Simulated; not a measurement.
# What other settings do to the phonons of BiN (model cell, started as zinc blende)

Aim: a phonon run on BiN (model cell, started as zinc blende) at the usual settings, then tests of other inputs against it.

Calculated with an electronic-structure code; DFT PBEsol, scalar-relativistic, plane waves, PAW.

The structure was built from a prototype and need not be the compound's stable phase.

### Step 1. Set-up

The structure is cubic, space group F-43m (No. 216). Conventional cell: a = 5.480 Å, b = 5.480 Å, c = 5.480 Å, α = 90.00°, β = 90.00°, γ = 90.00°. Nearest to Bi lie 4 N at 2.37 Å. Nearest to N lie 4 Bi at 2.37 Å. Farther neighbours and most contacts between anions are not listed.

Coordinates:

```
Bi N
1.0
     0.00000    2.74017    2.74017
     2.74017    0.00000    2.74017
     2.74017    2.74017    0.00000
Bi N
1 1
Direct
  0.00000 0.00000 0.00000
  0.25000 0.25000 0.25000
```

### Step 2. Modes at Γ

The cell comes from relaxations at this level that are not shown. The zone centre comes first: it holds the modes that light can see, as far as symmetry allows. No field response is asked, since the mesh shows no gap.

Contents of input.yaml:

```yaml
crystal:
  lattice:
    - [0.0, 2.7401716009, 2.7401716009]
    - [2.7401716009, 0.0, 2.7401716009]
    - [2.7401716009, 2.7401716009, 0.0]
  atoms:
    - { symbol: Bi, position: [0.0, 0.0, 0.0] }
    - { symbol: "N", position: [0.25, 0.25, 0.25] }
kpoints:
  mp_grid: { grid: [16, 16, 16] }
hamiltonian:
  xc: pbesol
scf:
  occupations: { method: methfessel_paxton, width: 0.2 }
output:
  eigenvalues: true
phonons:
  method: dfpt
```

The run is started by

```console
dft run input.yaml --threads 4 --pin off --max-ram 7168MiB --backend cpu --events-out ev --progress --plain --runs-dir out
```

Numbers of over 12 decimals in the logs are rounded to 6 here.

Log:

```text
zone centre: on kpoints.mp_grid the ground state, and the responses unless they are solved on pairs of k-points, stand on 349 of the mesh's 4096 k-points, reduced under 8 symmetry operations, with k and −k counted as one. Each operation leaves every solved displacement unchanged or reverses it
Engine: dft, aarch64-unknown-linux-gnu
Pseudopotentials: kind: paw
Pseudopotential: Bi, paw, valence charge 15, recommended cutoff 420 eV (normal), Bi.paw
Pseudopotential: N, paw, valence charge 5, recommended cutoff 420 eV (normal), N.paw
Functional definition: PBEsol
  exchange = pbesol_x
  correlation = pbesol_c
Crystal: 2 atoms, lattice volume = 41.149 Å³
Basis set: ecut = 420 eV, 821 PW (Γ), exchange–correlation on 54×54×54 points (8 copies of the dense FFT grid, shifted against one another)
Bands: 14, of which v1, the nominal top of the filled ones, is band 10 counted from 1 (9 counted from 0)
Symmetry: 24 space group operations
k-points: 349 of 4096 (irreducible under 8 space group operations, time reversal used)
Non-local potential: Bi, projectors of the file, l = 0: 2, l = 1: 2, l = 2: 2, l = 3: 2
Non-local potential: N, projectors of the file, l = 0: 2, l = 1: 2, l = 2: 1
PAW form: soft (Blöchl's): semilocal exchange-correlation on the pseudo side does not see the compensation charge
PAW frozen core: Bi, regenerated for the run's functional, and the local potential with it (the file was generated under x = pbe(κ = 0.804, μ = 0.219515), c = pbe(β = 0.066725))
PAW frozen core: N, regenerated for the run's functional, and the local potential with it (the file was generated under x = pbe(κ = 0.804, μ = 0.219515), c = pbe(β = 0.066725))
PAW one-centre angular grid: Bi, 590 points (default); XC on 64 Gauss nodes
PAW one-centre angular grid: N, 110 points (default); XC on 64 Gauss nodes
Initial density: superposition of atomic densities (neutral atoms: chi_scale 0, normalization atom), corrected by the library's trained network
Initial wavefunctions: pseudopotential atomic-orbital guess
Functional: x = pbesol(κ = 0.804, μ = 0.123457), c = pbesol(β = 0.046)
SCF iter   1: F=—  HF=-12618.913859 eV  |F-HF|=—  |Δ(HF+E_count)|=         —  Δρ=1.81e-2  dr2=1.86e-1  ethr=1.77e-3  ⟨swp⟩=5.0  Hψ=22939  notcnv=0
preconditioner: auto → LDOS  [metal: Δε(μ)=0.054 eV  Ē_g=19.056 eV  σ=0.200 eV  W_gap=0.22  n_scr=14 (ndim 8)  ℏωp=25.9 eV  f_vac=0.018  D(μ)=0.93/eV (n_scr^D=8)  β→1.0]
SCF iter   2: F=—  HF=-12618.883968 eV  |F-HF|=—  |Δ(HF+E_count)|=   2.99e-2  S|Δr|=    0.00e0  Δρ=6.33e-3  dr2=1.54e-2  ethr=9.28e-4  ⟨swp⟩=2.0  Hψ=8720  notcnv=0
preconditioner: auto → Kerker (q_TF=auto, 2.419 Å⁻¹)  [metal: Δε(μ)=0.001 eV  Ē_g=19.061 eV  σ=0.200 eV  W_gap=0.00  n_scr=14 (ndim 8)  ℏωp=25.9 eV  f_vac=0.012  D(μ)=0.79/eV (n_scr^D=0)  β→0.5]
SCF iter   3: F=—  HF=-12618.881179 eV  |F-HF|=—  |Δ(HF+E_count)|=   2.79e-3  S|Δr|=    0.00e0  Δρ=9.11e-4  dr2=1.59e-4  ethr=7.70e-5  ⟨swp⟩=2.1  Hψ=5861  notcnv=0
SCF iter   4: F=—  HF=-12618.881254 eV  |F-HF|=—  |Δ(HF+E_count)|=   7.49e-5  S|Δr|=    0.00e0  Δρ=2.51e-4  dr2=4.22e-5  ethr=7.93e-7  ⟨swp⟩=2.0  Hψ=6450  notcnv=0
SCF iter   5: F=—  HF=-12618.881259 eV  |F-HF|=—  |Δ(HF+E_count)|=   4.89e-6  S|Δr|=    0.00e0  Δρ=7.87e-5  dr2=4.48e-6  ethr=2.11e-7  ⟨swp⟩=2.0  Hψ=6231  notcnv=0
SCF iter   6: F=—  HF=-12618.881269 eV  |F-HF|=—  |Δ(HF+E_count)|=   9.44e-6  S|Δr|=    0.00e0  Δρ=2.71e-5  dr2=4.99e-7  ethr=2.24e-8  ⟨swp⟩=2.1  Hψ=6125  notcnv=0
SCF iter   7: F=—  HF=-12618.881265 eV  |F-HF|=—  |Δ(HF+E_count)|=   3.99e-6  S|Δr|=    0.00e0  Δρ=3.34e-6  dr2=2.61e-9  ethr=2.50e-9  ⟨swp⟩=2.8  Hψ=8587  notcnv=0
SCF iter   8: F=—  HF=-12618.881265 eV  |F-HF|=—  |Δ(HF+E_count)|=   1.64e-9  S|Δr|=    0.00e0  Δρ=1.18e-6  dr2=6.35e-10  ethr=1.30e-11  ⟨swp⟩=2.1  Hψ=6890  notcnv=0
SCF iter   9: F=-12618.881265 eV  HF=-12618.881265 eV  |F-HF|=1.27e-11  |Δ(HF+E_count)|=  9.64e-11  S|Δr|=    0.00e0  Δρ=1.14e-7  dr2=5.77e-12  ethr=1.00e-12  ⟨swp⟩=5.0  Hψ=26539  notcnv=0
SCF 1 converged in 9 iterations: F = -12618.881265 eV  dr2 = 5.77e-12
  greatest PAW one-centre occupation: 0.989 electrons in one spin orbital (limit 2), on the Bi atom at site 0 (counted from 0), in its partial waves of l = 2
DFPT response loops at Γ: preconditioner auto → Kerker (q_TF=auto, 2.419 Å⁻¹) (partly filled bands, converged f_vac=0.011); β = 1.00, the filter's whole step (`scf.mixing.beta` (0.50) is not read by the response loops under this deck's `scf.mixing.preconditioner`; to damp them name `kerker` or `kerker_dos`, under which they read `scf.mixing.beta`, and type it under 1.00, their step now; both keys bind the ground state too); Broyden in place of MSR1
SCF converged after 9 iterations
Stability not checked: this state was not tested for a lower state beside it, because cold or Methfessel-Paxton smearing, or corrected tetrahedra, fill the levels in a way that the test cannot read (fill_not_monotonic; see scf.lower_state_search)
Free energy (F): -12618.881265 eV
Harris-Foulkes:  -12618.881265 eV  (|F-HF|=1.27e-11)
Internal energy: -12618.880265 eV  (E = F + TS)
E sigma→0 (E₀):  -12618.881015 eV
Entropy (-TS):   -0.000999 eV (-0.500 meV/atom)
Fermi energy:    9.981247 eV
--- Per-component energies (eV) ---
  E_band       = -95.856585
  E_kinetic    = 427.609639
  E_local      = -1697.342854  (includes V_loc(G=0)·N_el)
  E_nonlocal   = 611.029055
  E_hartree    = 543.852201
  E_xc         = -209.300983
  E_vxc        = -219.320100  (∫ρ·V_xc dr)
  E_paw        = -10630.967595  (= ΣΔE_a)
  E_vpaw       = -305.536327  (= ΣTr[D̂ρ^β])
  E_aug_tail   = -0.000384  (compensation charges beyond the density's cutoff)
  E_ewald      = -1663.877196
  E_core_change = 0.117851  (= ΣΔE_core)
  E_smearing   = -0.000999  (= −TS)
  E_closure    = 0.000000  (closes the sum)
  Σ components = -12618.881265   (vs F -12618.881265, Δ=0.00e0)
--- Band table (eV; the first three rows and the last of 349) ---
  k-point 0: bands = [... 6 lower, 2.9452, 7.8293, 7.8293, 7.8293, 13.0047, 13.0047, 13.0047, 16.2383]
  k-point 1: bands = [... 6 lower, 2.8401, 7.7891, 7.7891, 7.8242, 12.7679, 13.0553, 13.0553, 16.6457]
  k-point 2: bands = [... 6 lower, 2.5381, 7.6794, 7.6794, 7.7854, 12.3700, 13.1891, 13.1891, 17.4576]
  k-point 348: bands = [... 6 lower, -0.8705, 5.0451, 5.2476, 10.3284, 11.9228, 12.3407, 15.3723, 16.8137]
--- Phonons (Γ-DFPT): 2 representative perturbations + reference, on 349 of 4096 k-points (Σ response iterations 6) ---
  k mesh reduced under 8 symmetry operations, with k and −k counted as one. Each operation leaves every solved displacement unchanged or reverses it
  ASR residual: 6.498e-5 → 0.000e0 eV/Å²; symmetrization residual: 2.987e-7 eV/Å²
  ASR residual per site (eV/Å²): 8.47e-6 6.50e-5
  Γ frequencies (cm⁻¹): 0.00 0.00 0.00 309.70 309.70 309.70
  non-analytic LO–TO correction: not included (Born effective charges unavailable; polar crystals: no LO–TO splitting at Γ)
```

It took 19 s on 4 threads of Arm Neoverse V1, shared host; peak memory 0.87 GiB.

In the SCF lines HF is the Harris–Foulkes energy and dr2 the Hartree energy of the density residual, in eV; the loop may stop once dr2 is under the threshold and the program's other checks hold. Hψ counts applications of the Hamiltonian.

Numbers from this step:

| Property | Result |
| --- | --- |
| volume per atom | 20.57 Å³ |
| gap on the k-mesh | 0 eV |
| sum-rule residual before enforcement | 6.50e-5 eV/Å² |
| point group | -43m |
| highest optical mode at the zone centre (no LO-TO term) | 309.7 cm⁻¹ |
| lowest optical zone-centre mode | 309.7 cm⁻¹ |

Patterns of degenerate modes are one choice out of their space. The modes at Γ (shares of kinetic energy by element, %):

| mode | frequency (cm⁻¹) | symmetry | Bi % | N % |
| --- | --- | --- | --- | --- |
| 1 | 0.0 | acoustic | 94 | 6 |
| 2 | 0.0 | acoustic | 94 | 6 |
| 3 | 0.0 | acoustic | 94 | 6 |
| 4 | 309.7 | T2 | 6 | 94 |
| 5 | 309.7 | T2 | 6 | 94 |
| 6 | 309.7 | T2 | 6 | 94 |

Displacements in mode 4 (309.7 cm⁻¹), the largest set to 1:
```
Bi1  0.00 -0.07  0.00
N2   0.00  1.00  0.00
```

Before it was imposed, the acoustic sum rule was missed by 6.5e-5 eV/Å². Small misses are needed for a sound result but don't prove that mesh and cutoff are converged. The lowest optical mode is real, 310 cm⁻¹.

### Step 3. Response at finite wavevector

Stability and thermal properties need the whole zone. Linear response on a 4×4×4 q mesh gives force constants as far as a supercell of that size would.

Changes to input.yaml since step 2:

```diff
@@ -18 +18,8 @@
   method: dfpt
+  qmesh: [4, 4, 4]
+  temperatures: { t_max: 1000, t_step: 50 }
+  qpath:
+    path:
+      - [[0.0, 0.0, 0.0], [-0.5, -0.5, 0.0], [-0.375, -0.375, 0.25]]
+      - [[-0.375, 0.0, 0.375], [0.0, 0.0, 0.0], [0.0, 0.0, 0.5], [-0.5, -0.25, 0.25], [-0.5, -0.5, 0.0]]
+    npoints: 10
```

Log:

```text
Warning: phonons: the dynamical matrix that this run interpolates holds no multipole term above the dipole-dipole one, and a site of this crystal is no centre of inversion, so its interpolated transverse optical and acoustic branches and sound speeds can stay off near Gamma, and the density of states and the thermodynamics with them. What a run solves at a wave vector of phonons.qpoints, Gamma apart, where the deck admits one, is free of this, and under fd what a larger phonons.supercell samples
[...]
Crystal: 2 atoms, lattice volume = 41.149 Å³
Basis set: ecut = 420 eV, 821 PW (Γ), exchange–correlation on 54×54×54 points (8 copies of the dense FFT grid, shifted against one another)
Bands: 14, of which v1, the nominal top of the filled ones, is band 10 counted from 1 (9 counted from 0)
Symmetry: 24 space group operations
k-points: 145 of 4096 (time reversal used)
[...]
SCF iter   1: F=—  HF=-12618.913948 eV  |F-HF|=—  |Δ(HF+E_count)|=         —  Δρ=1.81e-2  dr2=1.86e-1  ethr=1.77e-3  ⟨swp⟩=5.0  Hψ=9508  notcnv=0
[...]
SCF iter   9: F=-12618.881265 eV  HF=-12618.881265 eV  |F-HF|=1.27e-11  |Δ(HF+E_count)|=  1.09e-10  S|Δr|=    0.00e0  Δρ=1.16e-7  dr2=6.05e-12  ethr=1.00e-12  ⟨swp⟩=5.0  Hψ=10951  notcnv=0
SCF 1 converged in 9 iterations: F = -12618.881265 eV  dr2 = 6.05e-12
[...]
iter 1 solved again at ethr=8.67e-7 eV; its pass at ethr=3.10e-3 eV (dr2=1.73e-4 eV) is discarded
SCF iter   1: F=—  HF=-12618.881265 eV  |F-HF|=—  |Δ(HF+E_count)|=         —  Δρ=4.29e-6  dr2=3.82e-9  ethr=8.67e-7  ⟨swp⟩=3.2  Hψ=15337  notcnv=0
eigensolver tolerance schedule: the retry pair's looser diagonalisation over-reported the residual by 45450.04 of it (diagonalisation noise at an unbounded share of the residual, at the tolerance the schedule requests for it); recorded, not acted on — ethr = c·dr2/N_el stays at c = 1.0e-1
[...]
SCF iter   2: F=—  HF=-12618.881265 eV  |F-HF|=—  |Δ(HF+E_count)|=   5.77e-7  S|Δr|=    0.00e0  Δρ=2.63e-6  dr2=1.91e-9  ethr=1.91e-11  ⟨swp⟩=3.8  Hψ=5256  notcnv=0
[...]
SCF iter   7: F=-12618.881265 eV  HF=-12618.881265 eV  |F-HF|=9.09e-12  |Δ(HF+E_count)|=  9.09e-12  S|Δr|=    0.00e0  Δρ=8.91e-8  dr2=1.73e-12  ethr=1.00e-12  ⟨swp⟩=3.0  Hψ=4399  notcnv=0
SCF 2 converged in 7 iterations: F = -12618.881265 eV  dr2 = 1.73e-12
phonons: the bands overlap, so this run is a metal and interpolates without the dipole-dipole term. If the crystal is really an insulator or semiconductor, its LO-TO splitting is missing
NSCF: frozen V_eff on 145 k-points
[...]
DFPT response loops at q = (0, 0, 0) (fractional): preconditioner auto → Kerker (q_TF=auto, 2.419 Å⁻¹) (partly filled bands, converged f_vac=0.011); β = 1.00, the filter's whole step (`scf.mixing.beta` (0.50) is not read by the response loops under this deck's `scf.mixing.preconditioner`; to damp them name `kerker` or `kerker_dos`, under which they read `scf.mixing.beta`, and type it under 1.00, their step now; both keys bind the ground state too); Broyden in place of MSR1
[...]
SCF converged after 9 iterations
[...]
Free energy (F): -12618.881265 eV
[...]
Internal energy: -12618.880265 eV  (E = F + TS)
E sigma→0 (E₀):  -12618.881015 eV
Entropy (-TS):   -0.000999 eV (-0.500 meV/atom)
Fermi energy:    9.981247 eV
[...]
--- Band table (eV; the first three rows and the last of 145) ---
  k-point 0: bands = [... 6 lower, 2.9452, 7.8293, 7.8293, 7.8293, 13.0047, 13.0047, 13.0047, 16.2383]
  k-point 1: bands = [... 6 lower, 2.8401, 7.7891, 7.7891, 7.8242, 12.7679, 13.0553, 13.0553, 16.6457]
  k-point 2: bands = [... 6 lower, 2.5381, 7.6794, 7.6794, 7.7854, 12.3700, 13.1891, 13.1891, 17.4576]
  k-point 144: bands = [... 6 lower, -0.8705, 5.0451, 5.2476, 10.3284, 11.9228, 12.3407, 15.3723, 16.8137]
--- Phonons (Γ-DFPT): 2 representative perturbations + reference (Σ response iterations 6) ---
  ASR residual: 6.961e-5 → 0.000e0 eV/Å²; symmetrization residual: 6.999e-7 eV/Å²
  ASR residual per site (eV/Å²): 1.09e-5 6.96e-5
  Γ frequencies (cm⁻¹): 0.00 0.00 0.00 309.70 309.70 309.70
--- Phonons (arbitrary-q DFPT): 8 irreducible q on the 4×4×4 mesh ---
  q = [0.0000, 0.0000, 0.0000] (star 1, of the zone-centre solve; hermiticity 3.02e-7, symmetrization 1.25e-12): -0.00 0.00 0.00 309.70 309.70 309.70
  q = [0.0000, 0.0000, 0.2500] (star 8, 2 solved perturbations on 2176 of 4096 k-point pairs; hermiticity 2.86e-7, symmetrization 4.78e-13): -12.96 -12.96 62.11 248.86 292.08 292.08
[...]
q = [0.0000, 0.2500, 0.2500] (star 6, 4 solved perturbations in 3616 linear systems a pass and spin channel, the states on 1160 of 4096 k-point pairs; hermiticity 5.50e-7, symmetrization 2.46e-13): -72.69 -72.69 85.05 200.63 200.63 264.04
[...]
sum rule: each row above includes the acoustic sum rule's correction from the zone centre's row sums; it moved no ω² by more than (1.16 cm⁻¹)²
  mesh force constants: q→R imaginary residual 9.88e-19; ASR residual 6.961e-5 → 0.000e0 eV/Å²; symmetrization residual 1.776e-15 eV/Å²
  interpolated dispersion: 62 rows × 6 modes
  density of states and harmonic sums: on the 20×20×20 q-mesh, interpolated from the force constants of a 4×4×4 supercell (no non-analytic term)
  largest difference from the sums on the solved wave vectors: F 1.00e-1 eV, S 1.30e-4 and C_V 2.96e-5 eV/K
  zero-point energy: 0.051731 eV/cell   skipped modes (ω ≤ 0): 332, of them read as no rigid motion or as one in doubt: 329 (1.265e0 modes/cell left out, lowest -107.01 cm⁻¹)   left out of the sums: 2.11e-1 of the cell's modes: C_V's classical limit lies that fraction below 3 k_B per atom; for a crystal, a wire or a layer, F and S can be off by more, and a phonons.interpolated_qmesh denser along its periods is the remedy for the sampling
```

Wall time 8.8 min (4 threads); peak memory 4.5 GiB; 34 min of CPU time.

Numbers from this step:

| Quantity | Value |
| --- | --- |
| sum-rule residual before enforcement | 6.96e-5 eV/Å² |
| lowest frequency on the path | -107.0 cm⁻¹ |
| highest frequency on the path or at a solved wavevector | 310.1 cm⁻¹ |
| lowest mode on the q mesh (acoustic modes at Γ apart) | -107.0 cm⁻¹ |

Frequencies (cm⁻¹) solved at each irreducible wavevector; negative means imaginary. Frequencies by wavevector, by row:

| q in reciprocal lattice units | star | mode 1 | mode 2 | mode 3 | mode 4 | mode 5 | mode 6 |
| --- | --- | --- | --- | --- | --- | --- | --- |
| 0 0 0 | 1 | 0 | 0 | 0 | 309.7 | 309.7 | 309.7 |
| 0 0 0.25 | 8 | -13 | -13 | 62.1 | 248.9 | 292.1 | 292.1 |
| 0 0 -0.5 | 4 | 33 | 33 | 123.5 | 289.1 | 289.1 | 301.5 |
| 0 0.25 0.25 | 6 | -72.7 | -72.7 | 85 | 200.6 | 200.6 | 264 |
| 0 0.25 -0.5 | 24 | -30.1 | -20.4 | 113.7 | 182.6 | 205.8 | 295.9 |
| 0 0.25 -0.25 | 12 | -27.1 | 22.6 | 103.8 | 205.5 | 275.5 | 285.8 |
| 0 -0.5 -0.5 | 3 | -107 | -107 | 108.9 | 111 | 111 | 272.9 |
| 0.25 -0.5 -0.25 | 6 | -80.1 | 51.5 | 114.5 | 138.2 | 153.4 | 251.5 |

Symmetry leaves 8 wavevectors to solve. The lowest mode among them, the acoustic zeros apart, lies at q = (0, -0.5, -0.5) and is imaginary, 107.0i cm⁻¹, so the energy falls along it.

[end of part 1 of 2]

[Logs are printed without paths, hosts, clocks, repeated set-up lines and the standing remarks that a program may print on its own settings, such as how far it seeks lower states.]

[Hosts, paths, dates, database ids (printed as entryN), source tags and the programs' standing remarks are cut or masked in the printed files.]
